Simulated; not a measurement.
## AlP (zincblende (110) film, 3 layers): band gap by G0W0 on LDA

How far does one-shot GW move the LDA gap of AlP (zincblende (110) film, 3 layers)?

Program: an electronic-structure code. Level of theory: LDA, then G0W0 on it, plane waves, PAW. Results are calculated unless marked as measured.

In doubt: masses and optical values from hybrid runs of this build are listed as unsure (in some of the runs), which bears on the screening that GW takes from such a start.

**1. The structure**

The cell holds 6 atoms: 3 Al and 3 P. Its edges and angles: a = 3.854 Å, b = 5.451 Å, c = 31.600 Å, α = 90.0°, β = 90.0°, γ = 90.0°. It derives from AlP. Vacuum lies along c.

The structure was relaxed with LDA (ions only). The runs that relaxed it are not among those shown. The Coulomb interaction is cut off across the vacuum.

The logs state that the PAW files were generated under PBE.

**2. The LDA band structure**

Levels along a band path and on the mesh show where this functional puts the band edges.

This step: DFT, LDA, plane waves, PAW; PAW set soft_1.

input.yaml

```yaml
crystal:
  lattice:
    - [3.8544390642, 0.0, 0.0]
    - [0.0, 5.451, 0.0]
    - [0.0, 0.0, 31.6]
  atoms:
    - { symbol: Al, position: [0.0, 0.0383532066, 0.4507763172] }
    - { symbol: P, position: [0.5, 0.2501740237, 0.433693182] }
    - { symbol: Al, position: [0.5, 0.4581954015, 0.5] }
    - { symbol: P, position: [0.0, 0.7147501378, 0.5] }
    - { symbol: Al, position: [0.0, 0.0383532066, 0.5492236828] }
    - { symbol: P, position: [0.5, 0.2501740237, 0.566306818] }
  periodic: [true, true, false]
kpoints:
  mp_grid: { grid: [6, 4, 1] }
  band_path:
    path: [[0, 0, 0], [0.5, 0, 0], [0.5, 0.5, 0], [0, 0.5, 0], [0, 0, 0]]
    npoints: 10
hamiltonian:
  xc: lda
  pseudopotentials: { kind: paw, paw: { folder: soft_1 }, xc_functional: pbe }
scf:
  occupations: { method: fermi_dirac, width: 0.02 }
  n_extra_bands: 6
output:
  eigenvalues: true
  write_density: true
  write_potential: true
  elf: true
  volumetric_format: npy
```

The run is started by

```
dft run input.yaml --threads 8 --pin off --max-ram 17510MiB --backend cpu --events-out ev --progress --plain --runs-dir out
```

Numbers of over 12 decimals in the logs are rounded to 6 here.

Log:

```text
scf.n_extra_bands = 6 over 12 filled bands (N_el = 24.0): the run solves 18 bands
Engine: dft, aarch64-unknown-linux-gnu
Pseudopotentials: kind: paw
Pseudopotential: Al, paw, valence charge 3, recommended cutoff 420 eV (normal), soft_1/Al.paw
Pseudopotential: P, paw, valence charge 5, recommended cutoff 420 eV (normal), soft_1/P.paw
Functional definition: SPW92
  exchange = slater_x
  correlation = pw_c
Crystal: 6 atoms, lattice volume = 663.933 Å³
Basis set: ecut = 420 eV, 12991 PW (Γ)
Bands: 18, of which v1, the nominal top of the filled ones, is band 12 counted from 1 (11 counted from 0)
Symmetry: 4 space group operations
Space group: Pmm2 (ITA 25), of the structure as read, at distance tolerance 8.7e-5 Å
k-points: 12 of 24 (time reversal used)
Non-local potential: Al, projectors of the file, l = 0: 2, l = 1: 2, l = 2: 1
Non-local potential: P, projectors of the file, l = 0: 2, l = 1: 2, l = 2: 1
PAW form: soft (Blöchl's): semilocal exchange-correlation on the pseudo side does not see the compensation charge
PAW frozen core: Al, regenerated for the run's functional, and the local potential with it (the file was generated under x = pbe(κ = 0.804, μ = 0.219515), c = pbe(β = 0.066725))
PAW frozen core: P, regenerated for the run's functional, and the local potential with it (the file was generated under x = pbe(κ = 0.804, μ = 0.219515), c = pbe(β = 0.066725))
PAW one-centre angular grid: Al, 110 points (default); XC on 64 Gauss nodes
PAW one-centre angular grid: P, 110 points (default); XC on 64 Gauss nodes
Initial density: superposition of atomic densities (neutral atoms: chi_scale 0, normalization atom)
Initial wavefunctions: pseudopotential atomic-orbital guess
Functional: x = slater, c = lda
SCF iter   1: F=—  HF=-3719.177569 eV  |F-HF|=—  |Δ(HF+E_count)|=         —  Δρ=2.15e-2  dr2=5.88e0  ethr=3.10e-3  ⟨swp⟩=14.2  Hψ=2219  notcnv=0
preconditioner: auto → Resta (q_TF=auto, 1.569 Å⁻¹)  ε∞=1.7  [insulator: Δε(μ)=1.193 eV  Ē_g=8.224 eV  σ=0.020 eV  W_gap=1.00  n_scr=36 (ndim 8)  ℏωp=7.1 eV  f_vac=0.719  D(μ)=0.00/eV (n_scr^D=0)  ε∞_Penn≈1.7  vacuum switching on, ρ_ref=4.9e-3 e/Å³]
SCF iter   2: F=—  HF=-3717.238559 eV  |F-HF|=—  |Δ(HF+E_count)|=    1.94e0  Δρ=7.85e-3  dr2=4.15e-1  ethr=3.10e-3  ⟨swp⟩=4.2  Hψ=635  notcnv=0  defer=16
SCF iter   3: F=—  HF=-3717.117159 eV  |F-HF|=—  |Δ(HF+E_count)|=   1.21e-1  Δρ=2.84e-3  dr2=5.87e-2  ethr=1.73e-3  ⟨swp⟩=3.0  Hψ=412  notcnv=0  defer=16
SCF iter   4: F=—  HF=-3717.104131 eV  |F-HF|=—  |Δ(HF+E_count)|=   1.30e-2  Δρ=7.14e-4  dr2=9.85e-3  ethr=2.45e-4  ⟨swp⟩=3.5  Hψ=462  notcnv=0  defer=16
SCF iter   5: F=—  HF=-3717.101991 eV  |F-HF|=—  |Δ(HF+E_count)|=   2.14e-3  Δρ=1.83e-4  dr2=5.47e-4  ethr=4.11e-5  ⟨swp⟩=3.2  Hψ=467  notcnv=0  defer=16
SCF iter   6: F=—  HF=-3717.101963 eV  |F-HF|=—  |Δ(HF+E_count)|=   2.77e-5  Δρ=8.83e-5  dr2=7.51e-5  ethr=2.28e-6  ⟨swp⟩=2.8  Hψ=399  notcnv=0  defer=16
SCF iter   7: F=—  HF=-3717.101949 eV  |F-HF|=—  |Δ(HF+E_count)|=   1.36e-5  Δρ=2.61e-5  dr2=5.67e-6  ethr=3.13e-7  ⟨swp⟩=2.2  Hψ=347  notcnv=0  defer=16
SCF iter   8: F=—  HF=-3717.101951 eV  |F-HF|=—  |Δ(HF+E_count)|=   1.93e-6  Δρ=6.02e-6  dr2=3.46e-7  ethr=2.36e-8  ⟨swp⟩=2.7  Hψ=406  notcnv=0  defer=16
SCF iter   9: F=-3717.101951 eV  HF=-3717.101951 eV  |F-HF|=8.97e-9  |Δ(HF+E_count)|=   1.17e-7  Δρ=1.44e-6  dr2=1.98e-8  ethr=4.17e-10  ⟨swp⟩=15.6  Hψ=1215  notcnv=0
SCF 1 converged in 9 iterations: F = -3717.101951 eV  dr2 = 1.98e-8
  greatest PAW one-centre occupation: 0.791 electrons in one spin orbital (limit 2), on the P atom at site 5 (counted from 0), in its partial waves of l = 0
NSCF: frozen V_eff on 41 k-points
WARN: The output density's exchange-correlation potential varies sharply where the density is thin. Do not read a vacuum level from v_tot or v_xc, or from such a field of the output density. On a cell that repeats whose density bears no net charge and no dipole along the vacuum's axis use v_es (v_loc + v_h of the components); under efield.dipole_correction with no amplitude use v_es + v_field, which holds any externa [...]
SCF converged after 9 iterations
Free energy (F): -3717.101951 eV
Harris-Foulkes:  -3717.101951 eV  (|F-HF|=8.97e-9)
Internal energy: -3717.101942 eV  (E = F + TS)
E sigma→0 (E₀):  -3717.101947 eV
Entropy (-TS):   -0.000009 eV (-0.002 meV/atom)
Fermi energy:    -5.558498 eV
--- Per-component energies (eV) ---
  E_band       = -237.056957
  E_kinetic    = 269.775149
  E_local      = -15152.389859  (includes V_loc(G=0)·N_el)
  E_nonlocal   = 134.010037
  E_hartree    = 7407.838984
  E_xc         = -325.222477
  E_vxc        = -267.635424  (∫ρ·V_xc dr)
  E_paw        = -2923.625527  (= ΣΔE_a)
  E_vpaw       = -36.488054  (= ΣTr[D̂ρ^β])
  E_aug_tail   = -0.000011  (compensation charges beyond the density's cutoff)
  E_ewald      = 6871.992557
  E_core_change = 0.519205  (= ΣΔE_core)
  E_smearing   = -0.000009  (= −TS)
  E_closure    = 0.000000  (closes the sum)
  Σ components = -3717.101951   (vs F -3717.101951, Δ=0.00e0)
--- Band table (eV; the first three rows and the last of 12) ---
  k-point 0: bands = [... 8 lower, -6.5475, -6.3672, -6.2932, -5.9039, -4.0641, -3.6508, -2.2151, -2.1717, ... 2 higher]
  k-point 1: bands = [... 8 lower, -6.6976, -6.5273, -6.2054, -6.0705, -3.8694, -3.0959, -2.6670, -1.9824, ... 2 higher]
  k-point 2: bands = [... 8 lower, -6.7205, -6.7180, -6.5066, -5.7207, -3.9180, -2.9431, -2.6161, -1.9202, ... 2 higher]
  k-point 11: bands = [... 8 lower, -7.8433, -7.4332, -6.1389, -5.8843, -4.2796, -2.6322, -2.3558, -1.7626, ... 2 higher]
```

The job ended after 6.2 s (8 threads of Arm Neoverse V1, shared host; peak memory 1.1 GiB).

In the SCF lines HF is the Harris–Foulkes energy and dr2 the Hartree energy of the density residual, in eV; the loop may stop once dr2 is under the threshold and the program's other checks hold. Hψ counts applications of the Hamiltonian.

This step gave:

| Property | Result |
| --- | --- |
| filled bands | 12 |
| gap | 0.3241 eV |
| valence top at | Y |
| conduction bottom at | X |
| least direct gap | 0.4693 eV |
| cell height | 31.60 Å |
| thickness between outer atoms | 4.191 Å |
| ionisation potential (top face) | 5.721 eV |
| electron affinity (top face) | 5.397 eV |

Over mesh and path the gap is 0.324 eV, from k = (0.000, 0.500, 0.000) to k = (0.500, 0.000, 0.000). The least direct gap found is 0.469 eV, at k = (0.500, 0.000, 0.000). The program's warnings for this run: xc potential rough in thin density.

Electronic bands along the path, in eV, zero at the top of the highest nominally filled band:

```csv
point,band 9,band 10,band 11,band 12,band 13,band 14,band 15,band 16
Γ,-0.83,-0.65,-0.57,-0.18,1.66,2.07,3.51,3.55
halfway,-1.87,-1.64,-0.75,-0.38,1.66,3.04,3.41,3.80
X,-1.58,-1.24,-1.15,-0.15,0.32,2.36,3.22,3.55
halfway,-2.00,-1.49,-0.65,-0.17,0.86,2.82,2.97,3.60
S,-2.12,-1.71,-0.42,-0.16,1.44,3.09,3.37,3.96
halfway,-1.22,-1.00,-0.85,-0.23,2.00,3.33,3.80,4.09
Y,-1.00,-1.00,-0.79,0.00,1.80,2.78,3.10,3.80
halfway,-0.98,-0.81,-0.48,-0.35,1.85,2.62,3.05,3.74
Γ,-0.83,-0.65,-0.57,-0.18,1.66,2.07,3.51,3.55
```

Valence density in the cb plane at fractional x = 0.000, with atoms of Al and P within 0.2 Å of it. It is the smooth field of the valence electrons, not physical close to the nuclei.

Ten steps, logarithmic in the rise over the least value, from '0' (0.00 e/Å³) to '9' (0.77 e/Å³), each cell a mean:
```
00000000000000000123455678888876555421000000
00000000000000000012356789999987654321000000
00000000000000000001245689999997643210000000
00000000000000000001134689968987532100000000
00000000000000000000123579988986421100000000
00000000000000000000113468999875321100000000
00000000000000000001122356788754321110000000
00000000000000000011223345666543332211000000
00000000000000000112334444444444443321000000
00000000000000000123455554444455554321100000
00000000000000000124566665444556665432100000
00000000000000000134566666555566666532100000
00000000000000000124565556655655566532100000
00000000000000000124555456767765455532100000
```
Columns run along c (16.0 Å, from fractional 0.19 to 0.70 of the cell), rows up along b (5.5 Å). Atoms in or near the plane, at fractional coordinates: Al at (0.45, 0.04), P at (0.50, 0.71), Al at (0.55, 0.04).

ELF in the cb plane at fractional x = 0.000, with atoms of Al and P within 0.2 Å of it. It is the smooth field of the valence electrons, not physical close to the nuclei.

Values, 8 rows by 16 columns, each cell a mean:
```
0.00 0.00 0.00 0.00 0.00 0.00 0.06 0.26 0.42 0.83 0.82 0.54 0.27 0.09 0.01 0.00
0.00 0.00 0.00 0.00 0.00 0.00 0.02 0.18 0.73 0.73 0.61 0.81 0.26 0.03 0.00 0.00
0.00 0.00 0.00 0.00 0.00 0.00 0.00 0.04 0.46 0.52 0.39 0.57 0.08 0.00 0.00 0.00
0.00 0.00 0.00 0.00 0.00 0.00 0.00 0.01 0.13 0.61 0.67 0.21 0.01 0.01 0.00 0.00
0.00 0.00 0.00 0.00 0.00 0.00 0.01 0.03 0.04 0.18 0.23 0.05 0.03 0.01 0.00 0.00
0.00 0.00 0.00 0.00 0.00 0.00 0.02 0.10 0.18 0.11 0.09 0.17 0.13 0.03 0.00 0.00
0.00 0.00 0.00 0.00 0.00 0.00 0.05 0.26 0.19 0.22 0.20 0.19 0.27 0.08 0.01 0.00
0.00 0.00 0.00 0.00 0.00 0.00 0.08 0.28 0.18 0.38 0.43 0.20 0.24 0.12 0.01 0.00
```
Columns run along c (16.0 Å, from fractional 0.19 to 0.70 of the cell), rows up along b (5.5 Å). Atoms in or near the plane, at fractional coordinates: Al at (0.45, 0.04), P at (0.50, 0.71), Al at (0.55, 0.04).

**3. The quasiparticle correction**

G0W0 replaces the xc potential by a self-energy built once from the orbitals of the start. Levels are corrected in the window of bands that the input names, at points of the mesh.

This step: G0W0 on LDA, plane waves, PAW; PAW set soft_1.

input.yaml, the sections that differ from step 2:

```yaml
kpoints:
  mp_grid: { grid: [4, 2, 1] }
scf:
  occupations: { method: fixed }
  convergence: { dr2_threshold: 1.0e-10 }
gw:
  n_empty_bands: 533
  ecut_chi: 50.0
  qp_bands: [v2, c2]
  qp_kpoints: band_edges
  screening: { model: contour_deformation }
# crystal, hamiltonian: as in step 2
# output: removed
```

Log:

```text
[...]
Crystal: 6 atoms, lattice volume = 663.933 Å³
Basis set: ecut = 420 eV, 12991 PW (Γ)
Bands: 18, of which v1, the nominal top of the filled ones, is band 12 counted from 1 (11 counted from 0)
[... 1 set-up line as in the run before ...]
[...]
k-points: 6 of 8
[...]
SCF iter   1: F=—  HF=-3719.133166 eV  |F-HF|=—  |Δ(HF+E_count)|=         —  Δρ=2.15e-2  dr2=5.92e0  ethr=3.10e-3  ⟨swp⟩=7.2  Hψ=741  notcnv=0  defer=22
[...]
SCF iter  11: F=-3717.024850 eV  HF=-3717.024850 eV  |F-HF|=3.00e-11  |Δ(HF+E_count)|=  1.74e-10  Δρ=9.09e-8  dr2=9.37e-11  ethr=1.00e-12  ⟨swp⟩=17.5  Hψ=940  notcnv=0
SCF 1 converged in 11 iterations: F = -3717.024850 eV  dr2 = 9.37e-11
[...]
NSCF: frozen V_eff on 6 k-points
G₀W₀ screening: q 1/6
[... further progress lines ...]
SCF converged after 11 iterations
Free energy (F): -3717.024850 eV
[...]
Internal energy: -3717.024850 eV  (E = F + TS)
E sigma→0 (E₀):  -3717.024850 eV
Fermi energy:    -5.712112 eV
[...]
--- Band table (eV; the first three rows and the last of 6) ---
  k-point 0: bands = [... 8 lower, -6.5382, -6.3592, -6.2837, -5.8963, -4.0672, -3.6507, -2.2162, -2.1701, ... 2 higher]
  k-point 1: bands = [... 8 lower, -6.7160, -6.7103, -6.4971, -5.7121, -3.9227, -2.9438, -2.6185, -1.9233, ... 2 higher]
  k-point 2: bands = [... 8 lower, -7.5877, -7.3523, -6.4612, -6.0897, -4.0588, -2.6839, -2.3087, -1.9147, ... 2 higher]
  k-point 5: bands = [... 8 lower, -7.8355, -7.4255, -6.1298, -5.8724, -4.2841, -2.6330, -2.3583, -1.7582, ... 2 higher]
--- G₀W₀: contour deformation, 7 samples at zero and on the imaginary axis and 1 off it, 8 q-points, 533 empty bands' worth ---
  eigenvalues of the whole cell's RPA ε∞ on this k-mesh (on a slab, of 1 + 4πα/V) = 1.1799, 2.4468, 3.8397; static W/v taken at q = 0 is 0.516881
  gw.qp_kpoints: band_edges: 6 of 6 stored k-points solved, in 1 pass; an edge of the gap read off the rows below is read off those points alone
  `?` marks the rows in doubt; gw_qp.tsv's column doubts and the gw_qp event give each row's grounds
    ik  band        ε_KS         Σx   Σc(E_QP)       V_xc       Z   E_QP_lin       E_QP  E_QP is
     0    11     -6.2837   -14.9851     1.7164   -12.9477  0.6998    -6.6082    -6.6046  root
     0    12     -5.8963   -16.0073     1.7124   -14.0179  0.7192    -6.1759    -6.1733  root
     0    13     -4.0672    -6.2710    -3.4019   -10.3161  0.7352    -3.4072    -3.4241  root
     0    14     -3.6507    -5.8996    -3.3761    -9.8967  0.7348    -3.0129    -3.0297  root
     1    11     -6.4971   -16.0369     1.9162   -13.7752  0.7095    -6.8480    -6.8426  root ?
     1    12     -5.7121   -15.0698     1.6518   -13.0981  0.7099    -6.0358    -6.0320  root
     1    13     -3.9227    -5.8811    -3.5959   -10.1543  0.7318    -3.2265    -3.2454  root
     1    14     -2.9438    -6.8491    -3.7710   -11.4157  0.7237    -2.1201    -2.1482  root
     2    11     -6.4612   -14.9572     1.8926   -12.6872  0.6947    -6.8445    -6.8387  root
     2    12     -6.0897   -14.2318     1.7374   -12.1218  0.7034    -6.4702    -6.4624  root
     2    13     -4.0588    -6.6292    -3.3083   -10.5289  0.7198    -3.4525    -3.4674  root
     2    14     -2.6839    -6.3544    -3.5794   -10.5866  0.7256    -2.0150    -2.0311  root
     3    11     -6.5662   -14.9037     1.8849   -12.6757  0.6891    -6.9143    -6.9093  root
     3    12     -5.9453   -14.7006     1.7688   -12.5602  0.7041    -6.3246    -6.3169  root
     3    13     -3.7294    -6.1274    -3.6024   -10.3735  0.7202    -3.0675    -3.0857  root
     3    14     -2.3949    -5.0924    -3.7928    -9.4975  0.7180    -1.7662    -1.7827  root
     4    11     -6.8677   -14.5019     2.1439   -11.9255  0.6698    -7.3125    -7.3002  root
     4    12     -5.8545   -14.7240     1.7605   -12.5902  0.6997    -6.2338    -6.2278  root
     4    13     -5.4032    -5.9571    -3.1099    -9.6191  0.7346    -4.8409    -4.8512  root
     4    14     -3.3604    -5.7336    -3.6424   -10.0769  0.7273    -2.6394    -2.6595  root
     5    11     -6.1298   -14.9303     1.7578   -12.8089  0.7041    -6.4984    -6.4934  root
     5    12     -5.8724   -14.7077     1.7289   -12.6257  0.7006    -6.2300    -6.2254  root
     5    13     -4.2841    -5.9357    -3.4095    -9.9528  0.7276    -3.6606    -3.6765  root
     5    14     -2.6330    -6.4345    -3.7840   -10.9518  0.7244    -1.8774    -1.8998  root
```

The job ended after 2.2 min (8 threads; peak memory 11 GiB).

Numbers from this step:

| Item | Value |
| --- | --- |
| bands summed | 545 |
| plane waves in the screening matrix | 543 |
| q-points in the mesh | 8 |
| G0W0 gap over the corrected points | 1.181 eV |
| k of the valence top | 0, -0.5, 0 |
| k of the conduction bottom | -0.5, 0, 0 |
| starting gap on the mesh | 0.3089 eV |
| Z at the valence top | 0.7099 |
| Z at the conduction bottom | 0.7346 |
| least direct G0W0 gap over the corrected points | 1.377 eV |

Over all 6 irreducible mesh points the G0W0 gap is 1.181 eV, from k = (0.000, -0.500, 0.000) to k = (-0.500, 0.000, 0.000). The LDA gap of this run on the mesh is 0.309 eV. The two states that bound the G0W0 gap lie that far apart at the start, so the correction of the gap is 1.181 − 0.309 = +0.872 eV. The start of this run differs from the step before in mesh (6×4×1 and 4×2×1). The program marks 1 of the 24 corrected levels as in doubt (Σc rises), neither edge state among them.

Labels follow the order of the start: v1 is the top filled band, c1 the lowest empty one; levels that stay degenerate share a row, the window can cut a multiplet, doubted levels are not marked in this list, bands outside the window were not corrected, and the list may be a part of the corrected levels. Levels before and after the correction, in eV, zero at the valence-band top of each column:

```csv
,conduction bottom,valence top
Kohn-Sham,0.31,0.00
G0W0,1.18,0.00
```

```csv
,level,occupation,energy (eV)
Kohn-Sham,(0 -0.5 0) v2,2,-0.785
Kohn-Sham,(0 -0.5 0) v1,2,0.000
Kohn-Sham,(0 -0.5 0) c1,0,1.789
Kohn-Sham,(0 -0.5 0) c2,0,2.768
Kohn-Sham,(-0.5 0 0) v2,2,-1.156
Kohn-Sham,(-0.5 0 0) v1,2,-0.142
Kohn-Sham,(-0.5 0 0) c1,0,0.309
Kohn-Sham,(-0.5 0 0) c2,0,2.352
G0W0,(0 -0.5 0) v2,2,-0.811
G0W0,(0 -0.5 0) v1,2,0.000
G0W0,(0 -0.5 0) c1,0,2.787
G0W0,(0 -0.5 0) c2,0,3.884
G0W0,(-0.5 0 0) v2,2,-1.268
G0W0,(-0.5 0 0) v1,2,-0.196
G0W0,(-0.5 0 0) c1,0,1.181
G0W0,(-0.5 0 0) c2,0,3.372
```

The parts of the quasiparticle energy for the two states that bound the G0W0 gap, in eV on the run's own scale (QP = start + Σx + Σc − Vxc, with Σc at the quasiparticle energy):

```csv
edge,k,band,start,Σx,Σc,Vxc,Z,QP
valence top,"(0.000, -0.500, 0.000)",12,−5.712,−15.070,1.652,−13.098,0.710,−6.032
conduction bottom,"(-0.500, 0.000, 0.000)",13,−5.403,−5.957,−3.110,−9.619,0.735,−4.851
```

**4. The runs together**

Each gap is the least one over the points named; times are wall times on shared hosts, not benchmarks. A G0W0 time includes the run's own self-consistent start. Rows marked * are further runs, not shown as steps, whose inputs differ from the G0W0 step on the same start in the columns given; solver thresholds can differ too. Symmetry makes (0.000, 0.500, 0.000) and (0.000, -0.500, 0.000) one point. Symmetry makes (0.500, 0.000, 0.000) and (-0.500, 0.000, 0.000) one point.

```csv
level,mesh,"files, cutoff","bands summed, screening",points,gap (eV),valence top,conduction bottom,least direct gap (eV),time
LDA,6×4×1,"soft_1 PAW, 420 eV",-,mesh and path,0.324,"(0.000, 0.500, 0.000)","(0.500, 0.000, 0.000)",0.469,6.2 s
G0W0@LDA*,4×2×1,"soft_1 PAW, 420 eV","235, 28 eV",all 6 irreducible mesh points,1.085,"(0.000, -0.500, 0.000)","(-0.500, 0.000, 0.000)",1.301,31 s
G0W0@LDA,4×2×1,"soft_1 PAW, 420 eV","545, 50 eV",all 6 irreducible mesh points,1.181,"(0.000, -0.500, 0.000)","(-0.500, 0.000, 0.000)",1.377,2.2 min
```

**5. Summary of results**

| Item | Value |
| --- | --- |
| LDA gap over mesh and path | 0.324 eV, from k = (0.000, 0.500, 0.000) to k = (0.500, 0.000, 0.000) |
| G0W0@LDA gap over all 6 irreducible mesh points | 1.181 eV, from k = (0.000, -0.500, 0.000) to k = (-0.500, 0.000, 0.000) |
| GW settings | 4×2×1 mesh, 533 empty bands, screening to 50 eV, PAW set soft_1 files |
| known limits | finite bands, screening cutoff and k mesh; no spin-orbit coupling in G0W0; screening cutoff under 40 eV in some runs; crude mesh |

Over all 6 irreducible mesh points the G0W0 gap is 1.181 eV, from k = (0.000, -0.500, 0.000) to k = (-0.500, 0.000, 0.000). The LDA gap of this run on the mesh is 0.309 eV. The two states that bound the G0W0 gap lie that far apart at the start, so the correction of the gap is 1.181 − 0.309 = +0.872 eV. The valence state moves by −6.032 − (−5.712) = −0.320 eV and the conduction state by −4.851 − (−5.403) = +0.552 eV, on the run's own scale; with 235 bands the edge states move by −0.067 and +0.708 eV, so the split between the edges depends on the bands and cutoff. Both edges that LDA shows over mesh and path lie at k points where levels were corrected. Levels at other points were not corrected, so a lower G0W0 gap elsewhere in the zone is not ruled out. From 235 bands and 28 eV to 545 bands and 50 eV the gap moves by 1.181 − 1.085 = +0.096 eV; bands and screening cutoff rise together, so their parts are not told apart. Two runs can't test a law of convergence, so the limit is not known. G0W0 on other starts in this series, not shown as steps and not all at these settings: 1.592 eV on HSE06 (4×2×1, soft_1 PAW, 259 bands, 30 eV). For the G0W0 step: the program marks 1 of the 24 corrected levels as in doubt (Σc rises), neither edge state among them. The G0W0 runs are scalar-relativistic. No pair of G0W0 runs that differ in the mesh alone is shown (4×2×1 is a supercell whose nearest images lie 11 Å apart), so the error from the mesh is not known here. G0W0 is shown with one set of atomic data (soft_1 PAW), so the error from the files is not known here. A screening cutoff under 40 eV is crude: G0W0@LDA with 235 bands at 28 eV. The 4×2×1 mesh is crude for this cell: the images of its supercell lie only 11 Å apart.

[Paths, hosts, dates, memory and timing lines, banners, echoed tables and standing remarks are left out of the program output.]

[Logs are printed without paths, hosts, clocks, repeated set-up lines and the standing remarks that a program may print on its own settings, such as how far it seeks lower states.]

[Runs of the session that timed out or met a known fault of the program may be left out.]

[Cells called generated may have been cut or substituted from an entry of the Crystallography Open Database or the Materials Project.]

[Hosts, paths, dates, database ids (printed as entryN), source tags and the programs' standing remarks are cut or masked in the printed files.]
